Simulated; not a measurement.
# Stack of 1T-NiS2 under 2H-WSTe, shifted by two thirds of the diagonal in a perpendicular field, part 2 of 2

What dipole does a perpendicular field induce in the stack of 1T-NiS2 under 2H-WSTe, shifted by two thirds of the diagonal? A positive field points along +c.

Plane-wave DFT, PBE-D3(BJ), built-in PAW.

So far. Step 2 (Relaxing the slab): The lattice constant a goes from 3.357 to 3.328 Å.

### Step 3. Atoms held, field 0, start network

A sawtooth potential applies the field, turning back in the middle of the vacuum. With the dipole correction the typed value is the field outside the slab. The induced dipole is small, so the SCF threshold is tight.

The cell differs from the one that the last finished run ended in (c 48.801 → 26.726 Å).

input.yaml reads:

```yaml
crystal:
  lattice:
    - [3.3275908646, 0.0, 0.0]
    - [-1.6637954323, 2.8817782222, 0.0]
    - [0.0, 0.0, 26.7257387454]
  atoms:
    - { symbol: S, position: [0.6666666667, 0.3333333333, 0.3367540215] }
    - { symbol: Ni, position: [0.0, 0.0, 0.3808128763] }
    - { symbol: S, position: [0.3333333333, 0.6666666667, 0.4247403261] }
    - { symbol: Te, position: [0.0, 0.0, 0.535750606] }
    - { symbol: W, position: [0.6666666667, 0.3333333333, 0.6077529537] }
    - { symbol: S, position: [0.0, 0.0, 0.6632459785] }
kpoints:
  mp_grid: { grid: [18, 18, 1] }
  band_path:
    path: [[0, 0, 0], [0.5, 0, 0], [0.33333333, 0.33333333, 0], [0, 0, 0]]
    npoints: 16
hamiltonian:
  xc: pbe
  dispersion: d3bj
scf:
  occupations: { method: fermi_dirac, width: 0.02585 }
  convergence: { dr2_threshold: 1.0e-10 }
efield:
  axis: 3
  dipole_correction: true
  ramp_position: 0.97
  ramp_width: 0.06
  amplitude: 0
output:
  dos: { projected: true, e_range: [-6, 5] }
  write_potential: true
  write_density: true
  volumetric_format: npy
  elf: true
```

The run is started by

```bash
$ dft run input.yaml --threads 2 --pin off --max-ram 3072MiB --backend cpu --events-out ev --progress --plain --runs-dir out
```

Numbers of over 12 decimals in the logs are rounded to 6 here.

Log:

```text
[...]
Crystal: 6 atoms, lattice volume = 256.283 Å³
Basis set: ecut = 420 eV, 5057 PW (Γ)
Bands: 40, of which v1, the nominal top of the filled ones, is band 33 counted from 1 (32 counted from 0)
Symmetry: 6 space group operations
[...]
k-points: 37 of 324 (time reversal used)
[...]
SCF iter   1: F=—  HF=-25914.711929 eV  |F-HF|=—  |Δ(HF+E_count)|=         —  Δρ=8.23e-3  dr2=9.82e-1  ethr=1.77e-3  p=0.056 e·Å  D=3.99e-2 V/Å  ΔV_dip=-1.07 eV  dr2_dipole=4.24e-1  V_vac-E_F(+/−)=4.82/5.89 eV  ⟨swp⟩=12.1  Hψ=7968  notcnv=0  defer=1
efield: sawtooth ramp at fractional position 0.9700 (set: `efield.ramp_position`, or a place that a band, a saddle search or an elastic batch's reference lends), width 0.0600; the density the first Hamiltonian is built on has a dipole p = 0.056 e·Å; the dipole correction subtracts the counter field D = 3.99e-2 V/Å, which shifts the + side's vacuum level by -1.07 eV against the − side's; the planar-averaged density in the ramp window peaks in size at 1.2e-5 e/Å³
[...]
SCF iter   2: F=—  HF=-25915.060755 eV  |F-HF|=—  |Δ(HF+E_count)|=   3.49e-1  Δρ=4.25e-2  dr2=2.76e1  ethr=1.49e-3  p=-0.062 e·Å  D=-4.37e-2 V/Å  ΔV_dip=1.17 eV  dr2_dipole=1.12e1  V_vac-E_F(+/−)=6.30/5.14 eV  ⟨swp⟩=3.0  Hψ=2503  notcnv=0  defer=54  recentre
[...]
SCF iter  16: F=-25914.617156 eV  HF=-25914.617156 eV  |F-HF|=4.37e-11  |Δ(HF+E_count)|=  7.64e-11  Δρ=1.00e-7  dr2=3.80e-11  ethr=1.00e-12  p=-0.018 e·Å  D=-1.26e-2 V/Å  ΔV_dip=0.34 eV  dr2_dipole=3.88e-12  V_vac-E_F(+/−)=5.65/5.32 eV  ⟨swp⟩=13.4  Hψ=4586  notcnv=0
SCF 1 converged in 16 iterations: F = -25914.617156 eV  dr2 = 3.80e-11
[...]
NSCF: frozen V_eff on 49 k-points
efield: sawtooth ramp at fractional position 0.9700 (kept from the solve that this one continues, or follows in the run), width 0.0600; the density the first Hamiltonian is built on has a dipole p = -0.018 e·Å; the dipole correction subtracts the counter field D = -1.26e-2 V/Å, which shifts the + side's vacuum level by +0.34 eV against the − side's; the planar-averaged density in the ramp window peaks in size at 6.5e-6 e/Å³
WARN: The output density's exchange-correlation potential varies sharply where the density is thin. Do not read a vacuum level from v_tot or v_xc, or from such a field of the output density. On a cell that repeats whose density bears no net charge and no dipole along the vacuum's axis use v_es (v_loc + v_h of the components); under efield.dipole_correction with no amplitude use v_es + v_field, which holds any externa [...]
SCF converged after 16 iterations
Free energy (F): -25914.617156 eV
[...]
Internal energy: -25914.614007 eV  (E = F + TS)
E sigma→0 (E₀):  -25914.615581 eV
Entropy (-TS):   -0.003149 eV (-0.525 meV/atom)
Fermi energy:    1.789320 eV
Dipole field:    D = -0.012604 V/Å  (p = -0.017851 e·Å, saw-weighted, corrected)
Work function:   Φ+ = 5.6533 eV   Φ− = 5.3165 eV
Levels:          The Fermi level and band energies are counted from a zero that moves with the ramp; work functions are not
[...]
--- Band table (eV; the first three rows and the last of 37) ---
  k-point 0: bands = [... 29 lower, 1.0402, 1.2619, 1.2619, 1.8115, 3.1592, 3.1592, 4.5020, 4.5020, ... 3 higher]
  k-point 1: bands = [... 29 lower, 1.0241, 1.2275, 1.2466, 1.7906, 2.9822, 3.1300, 4.4395, 4.5419, ... 3 higher]
  k-point 2: bands = [... 29 lower, 0.7922, 1.1189, 1.3172, 1.6935, 2.5628, 3.0617, 4.3222, 4.5883, ... 3 higher]
  k-point 36: bands = [... 29 lower, -0.3524, -0.1868, -0.1122, 1.4535, 2.0431, 2.1431, 3.1530, 4.3617, ... 3 higher]
```

Elapsed: 83 s, on 2 threads of Intel Xeon at 2.50GHz (Skylake/Cascade Lake), shared host; peak memory 0.78 GiB.

The column dr2 measures how far the density is from self-consistency, as an energy; F and HF (Harris–Foulkes) agree once it is small.

Numbers from this step:

```yaml
energy_at_zero_smearing: -25914.6156 eV
work_function_upper_face: 5.653 eV
work_function_lower_face: 5.317 eV
dipole_along_the_normal: -0.01785 e·Å
step_between_the_vacuum_levels: 0.3368 eV
```

Running mean over a fixed 2.5 Å (it still follows the layers) of the planar mean; the ramp of the sawtooth is left out. Table of electron's electrostatic potential energy less the Fermi level by z:

z (Å), electron's electrostatic potential energy less the Fermi level (eV) and a bar from the least value:
```
        4        5.3 #############################
        5        5.3 #############################
        6        5.3 #############################
        7        4.7 ############################
        8        0.4 ####################
        9       -5.5 ########
       10       -9.2 #
       11       -7.7 ####
       12       -2.3 ##############
       13       -0.3 ##################
       14       -2.0 ###############
       15       -6.2 #######
       16       -9.6 
       17       -9.7 
       18       -3.0 #############
       19        2.3 #######################
       20        5.4 ##############################
       21        5.6 ##############################
       22        5.7 ##############################
       23        5.7 ##############################
```

The density of states has structure finer than the step of the table below, so its rows give means over 0.25 eV, whole bins alone (the curve runs from -6 to 1.99 eV). Peaks (eV: height): -5.450: 11.1, -4.540: 10.4, -4.240: 10.8, -3.990: 13.4, -2.530: 12.6, -2.140: 10.8, -2.030: 12.4.

Table of density of states by energy, zero at the Fermi level; means over each step:

energy (eV), density of states (states/eV a cell) and a bar:
```
    -5.75        3.1 ##########
    -5.50        5.4 ####################
    -5.25        6.1 #######################
    -5.00        4.7 #################
    -4.75        5.2 ###################
    -4.50        4.8 #################
    -4.25        5.7 #####################
    -4.00        5.7 #####################
    -3.75        4.5 ################
    -3.50        5.8 #####################
    -3.25        6.5 ########################
    -3.00        4.9 ##################
    -2.75        5.3 ###################
    -2.50        7.8 ##############################
    -2.25        6.4 ########################
    -2.00        7.8 ##############################
    -1.75        5.5 ####################
    -1.50        4.3 ###############
    -1.25        4.7 #################
    -1.00        2.8 #########
    -0.75        3.2 ##########
    -0.50        6.4 ########################
    -0.25        0.8 
     0.00        1.5 ###
     0.25        3.2 ###########
     0.50        2.9 #########
     0.75        4.8 #################
     1.00        3.1 ##########
     1.25        1.2 ##
     1.50        0.7 
     1.75        4.3 ###############
```

Projected DOS per atom over height of the atomic layer and energy from the Fermi level. Layers: S Ni S Te W S from below.

Ten even steps from '0' (0.00 states/eV) to '9' (4.99 states/eV), each cell a mean:
```
000140
000000
111000
222000
111000
000000
000021
101121
111020
121110
131211
151211
191000
020022
131122
131112
121112
241111
141001
111112
212111
011100
```
Columns: height of the atomic layer (Å) from 9 to 17.7 (not evenly spaced); rows upwards: energy from the Fermi level (eV) from -5.96 to 1.96.

Electronic bands along the path, in eV, zero at the Fermi level:

| point | band 30 | band 31 | band 32 | band 33 | band 34 | band 35 | band 36 | band 37 |
| --- | --- | --- | --- | --- | --- | --- | --- | --- |
| Γ | -0.75 | -0.53 | -0.53 | 0.02 | 1.37 | 1.37 | 2.71 | 2.71 |
| halfway | -1.30 | -1.10 | -1.02 | -0.79 | 0.23 | 1.14 | 1.79 | 2.39 |
| M | -2.29 | -2.11 | -1.00 | -0.70 | 0.84 | 1.15 | 2.19 | 2.23 |
| halfway | -2.22 | -2.07 | -1.87 | -0.43 | 0.40 | 0.72 | 1.84 | 2.71 |
| K | -2.14 | -1.98 | -1.90 | -0.34 | 0.25 | 0.35 | 1.36 | 2.57 |
| halfway | -1.78 | -1.46 | -0.95 | -0.49 | 0.33 | 0.66 | 1.58 | 2.26 |
| Γ | -0.75 | -0.53 | -0.53 | 0.02 | 1.37 | 1.37 | 2.71 | 2.71 |

Electrostatic potential energy in the ca plane at fractional y = 1.000, with atoms of Ni and Te and S within 0.2 Å of it. With pseudopotentials it is smooth inside the atoms' cores, unlike the true potential.

Values in eV, 5 rows by 16 columns, each cell a mean:
```
  7   7   7   7   7   7   7   2 -29 -16   5   1  -4  -7   1 -13
  7   7   7   7   7   7   6   1  -2  -1   3   4  -6  -5  -5  -3
  7   7   7   7   7   7   5  -2   2  -1   1   5   2   1 -10  -4
  7   7   7   7   7   7   6   2  -9  -3   4   3  -9  -8  -2  -4
  7   7   7   7   7   7   7   2 -33 -19   5   0   0  -5   1 -17
```
Columns run along c (16.0 Å, from fractional 0.06 to 0.66 of the cell; values clipped at the 3rd and 97th percentile), rows up along a (3.3 Å). Atoms in or near the plane, at fractional coordinates: Ni at (0.38, 0.00), Te at (0.54, 0.00).

ELF in the ca plane at fractional y = 1.000, with atoms of Ni and Te and S within 0.2 Å of it. It is the smooth field of the valence electrons, not physical close to the nuclei.

Ten even steps from '0' (0.00) to '9' (0.94), each cell a mean:
```
00001124542110037630024422674279986310000000
00123322222331016653345422588899864100000000
02356642124664203665555322257776531000000000
24677763236777410234443122223321100000000000
24677764236777410123332123212210000000000000
13567763235776301455554222235654210000000000
01234432223443115664456422478888752100000000
00012223432211027641135422586589985200000000
00001125653110037620014422672069986310000000
```
Columns run along c (16.0 Å, from fractional 0.27 to 0.87 of the cell), rows up along a (3.3 Å). Atoms in or near the plane, at fractional coordinates: Ni at (0.38, 0.00), Te at (0.54, 0.00), S at (0.66, 0.00).

Valence density in the ca plane at fractional y = 1.000, with atoms of Ni and Te and S within 0.2 Å of it. It is the smooth field of the valence electrons, not physical close to the nuclei.

Ten steps, logarithmic in the rise over the least value, from '0' (0 e/Å³) to '9' (45 e/Å³), each cell a mean:
```
00000037873100001256641100122222100000000000
00000113431100000124421101122221000000000000
00000111111110000011111111111110000000000000
00001111011110000000011111110000000000000000
00001111011110000000000111110000000000000000
00001111111110000001111111111100000000000000
00000112221100000122221111112211000000000000
00000025752100000145531101122221000000000000
00000138983100001257752100121122100000000000
```
Columns run along c (16.0 Å, from fractional 0.27 to 0.87 of the cell), rows up along a (3.3 Å). Atoms in or near the plane, at fractional coordinates: Ni at (0.38, 0.00), Te at (0.54, 0.00), S at (0.66, 0.00).

The work function of the upper face is 5.65 eV.

### Step 4. Single point, field 0.1 V/Å

input.yaml: that of step 3 with these lines changed.

```diff
@@ -26,7 +26,6 @@
   dipole_correction: true
-  ramp_position: 0.97
-  ramp_width: 0.06
-  amplitude: 0
+  ramp_position: 0.9532
+  ramp_width: 0.0935
+  amplitude: 0.1
 output:
-  dos: { projected: true, e_range: [-6, 5] }
   write_potential: true
@@ -34,2 +33 @@
   volumetric_format: npy
-  elf: true
```

Log:

```text
[...]
Crystal: 6 atoms, lattice volume = 256.283 Å³
Basis set: ecut = 420 eV, 5057 PW (Γ)
Bands: 40, of which v1, the nominal top of the filled ones, is band 33 counted from 1 (32 counted from 0)
Symmetry: 6 space group operations
[...]
k-points: 37 of 324 (time reversal used)
[...]
k-point 0: bands = [... 29 lower, 1.0370, 1.2576, 1.2576, 1.8199, 3.1552, 3.1552, 4.5060, 4.5060, ... 3 higher]
  k-point 1: bands = [... 29 lower, 1.0184, 1.2232, 1.2448, 1.7984, 2.9781, 3.1260, 4.4446, 4.5459, ... 3 higher]
  k-point 2: bands = [... 29 lower, 0.7841, 1.1148, 1.3155, 1.7000, 2.5585, 3.0577, 4.3290, 4.5922, ... 3 higher]
  k-point 36: bands = [... 29 lower, -0.3489, -0.1892, -0.1168, 1.4533, 2.0378, 2.1381, 3.1531, 4.3649, ... 3 higher]
[key lines of the parts left out:]
SCF converged after 14 iterations
Free energy (F): -25914.618237 eV
Fermi energy:    1.788855 eV
Dipole field:    D = 0.027876 V/Å  (p = 0.039481 e·Å, saw-weighted, corrected)
```

Run time: 79 s. Hardware: 2 threads; peak memory 0.76 GiB.

The dipole is 0.0395 e·Å, 0.0573 e·Å from its value without field.

### Step 5. Single point, field -0.1 V/Å

input.yaml: that of step 4 with these lines changed.

```diff
@@ -28,3 +28,3 @@
   ramp_width: 0.0935
-  amplitude: 0.1
+  amplitude: -0.1
 output:
```

Log:

```text
[...]
Crystal: 6 atoms, lattice volume = 256.283 Å³
Basis set: ecut = 420 eV, 5057 PW (Γ)
Bands: 40, of which v1, the nominal top of the filled ones, is band 33 counted from 1 (32 counted from 0)
Symmetry: 6 space group operations
[...]
k-points: 37 of 324 (time reversal used)
[...]
k-point 0: bands = [... 29 lower, 1.0427, 1.2660, 1.2660, 1.8021, 3.1630, 3.1630, 4.4969, 4.4969, ... 3 higher]
  k-point 1: bands = [... 29 lower, 1.0295, 1.2315, 1.2478, 1.7818, 2.9860, 3.1338, 4.4331, 4.5368, ... 3 higher]
  k-point 2: bands = [... 29 lower, 0.8000, 1.1228, 1.3182, 1.6861, 2.5669, 3.0656, 4.3139, 4.5834, ... 3 higher]
  k-point 36: bands = [... 29 lower, -0.3567, -0.1847, -0.1077, 1.4528, 2.0482, 2.1477, 3.1519, 4.3575, ... 3 higher]
[key lines of the parts left out:]
SCF converged after 14 iterations
Free energy (F): -25914.621805 eV
Fermi energy:    1.788972 eV
Dipole field:    D = -0.053039 V/Å  (p = -0.075120 e·Å, saw-weighted, corrected)
```

It took 83 s on 2 threads; peak memory 0.76 GiB.

The dipole is -0.0751 e·Å, -0.0573 e·Å from its value without field.

### Step 6. Response, atoms held

This step: plane-wave DFT, PBE-D3(BJ), built-in PAW; response to a field along the normal, atoms held.

The dipoles give the slope, and the difference of two potentials shows where the field is screened.

This step gave:

- equivalent conductor thickness p/(ε₀AE): 10.81 Å
- distance between the outer atoms: 8.726 Å

Table of dipole of the cell by applied field:

| applied field (V/Å) | dipole of the cell (e·Å) |
| --- | --- |
| -0.1000 | -0.0751 |
| 0.0000 | -0.0179 |
| 0.1000 | 0.0395 |

Local field over the applied field, running mean. From the potentials at -0.1 and 0.1 V/Å; running mean over 2.8 Å. The local field over applied field by z:

| z (Å) | local field over applied field |
| --- | --- |
| 4.5 | 0.998 |
| 5.0 | 0.995 |
| 5.5 | 0.986 |
| 6.0 | 0.962 |
| 6.5 | 0.905 |
| 7.0 | 0.796 |
| 7.5 | 0.645 |
| 8.0 | 0.480 |
| 8.5 | 0.314 |
| 9.0 | 0.170 |
| 9.5 | 0.0686 |
| 10.0 | 0.0226 |
| 10.5 | 0.00780 |
| 11.0 | 0.00757 |
| 11.5 | 0.0113 |
| 12.0 | 0.0117 |
| 12.5 | 0.0102 |
| 13.0 | 0.00741 |
| 13.5 | 0.00328 |
| 14.0 | -1.3e-4 |
| 14.5 | 0.00146 |
| 15.0 | 0.00662 |
| 15.5 | 0.00944 |
| 16.0 | 0.0110 |
| 16.5 | 0.0279 |
| 17.0 | 0.0567 |
| 17.5 | 0.128 |
| 18.0 | 0.249 |
| 18.5 | 0.408 |
| 19.0 | 0.573 |
| 19.5 | 0.729 |
| 20.0 | 0.863 |
| 20.5 | 0.943 |
| 21.0 | 0.979 |
| 21.5 | 0.993 |
| 22.0 | 0.997 |
| 22.5 | 0.999 |

The induced electron density oscillates, so the rows of the table below give means over windows of 0.5 Å about each position, cut where the curve ends. Its maxima inside the range that stand out by 2 % of the span (Å: e/Å³ per V/Å): 8.02: 0.00364, 12.92: 1.4e-4, 15.89: 2.1e-4, 16.63: 0.00116, 17.82: -3.2e-4. Its minima: 10.24: -2.2e-4, 15.44: -4.1e-4, 16.18: -6.8e-4, 17.37: -0.00127, 18.71: -0.00380.

Electrons, planar mean, per unit field. Table of induced electron density by z; means over each step:

| z (Å) | induced electron density (e/Å³ per V/Å) |
| --- | --- |
| 4.5 | 6.0e-6 |
| 5.0 | 1.9e-5 |
| 5.5 | 5.5e-5 |
| 6.0 | 1.6e-4 |
| 6.5 | 4.3e-4 |
| 7.0 | 0.00106 |
| 7.5 | 0.00233 |
| 8.0 | 0.00345 |
| 8.5 | 0.00230 |
| 9.0 | 9.4e-4 |
| 9.5 | 4.0e-4 |
| 10.0 | -8.6e-5 |
| 10.5 | -6.6e-5 |
| 11.0 | -7.8e-5 |
| 11.5 | -1.2e-5 |
| 12.0 | -3.8e-5 |
| 12.5 | 5.5e-5 |
| 13.0 | 1.2e-4 |
| 13.5 | 2.1e-5 |
| 14.0 | 3.5e-5 |
| 14.5 | 6.2e-5 |
| 15.0 | -1.1e-4 |
| 15.5 | -2.4e-4 |
| 16.0 | -1.6e-4 |
| 16.5 | 4.4e-4 |
| 17.0 | -1.8e-4 |
| 17.5 | -9.6e-4 |
| 18.0 | -9.5e-4 |
| 18.5 | -0.00331 |
| 19.0 | -0.00310 |
| 19.5 | -0.00159 |
| 20.0 | -6.3e-4 |
| 20.5 | -2.4e-4 |
| 21.0 | -8.3e-5 |
| 21.5 | -2.8e-5 |
| 22.0 | -9.2e-6 |
| 22.5 | -3.1e-6 |

By hand: between -0.1 and 0.1 V/Å the dipole changes by 0.1146 e·Å, a slope of 0.5730 e·Å²/V. A perfect conductor of thickness t has p = ε₀AEt, so t = 180.95 × 0.5730 / 9.589 = 10.81 Å (e/ε₀ = 180.95 V·Å, A in Å²).

The induced dipole is that of a conductor 10.81 Å thick.

### Step 7. What came out

| Item | Value |
| --- | --- |
| gap without field | none |
| work function, upper face | 5.65 eV |
| step between the vacuum levels | 0.337 eV |
| equivalent conductor thickness, atoms held | 10.8 Å |

The induced dipole equals that of a perfect conductor 10.81 Å thick, while the outer atoms lie 8.73 Å apart. The two faces differ: the vacuum level above lies 0.34 eV higher than the one below. There is no gap over 0.03 eV, with or without the field. The main runs have no spin polarisation; a magnetic state could lie lower and would change these results. Spin-orbit coupling is left out, which matters for the bands of elements this heavy.

[Logs are printed without paths, hosts, clocks, repeated set-up lines and the standing remarks that a program may print on its own settings, such as how far it seeks lower states.]

[Hosts, paths, dates, database ids (printed as entryN), source tags and the programs' standing remarks are cut or masked in the printed files.]

[Maps of the electrostatic potential energy from the program leave out the sawtooth potential of an applied field or a dipole correction, so their vacuum need not be flat; planar profiles and work functions include it.]

[The density of states shown here was stored with 400 of the rows of the run's finer table, so its peaks can read low, often by over a quarter, or be missed, and its means over a window can be off by a tenth or more.]
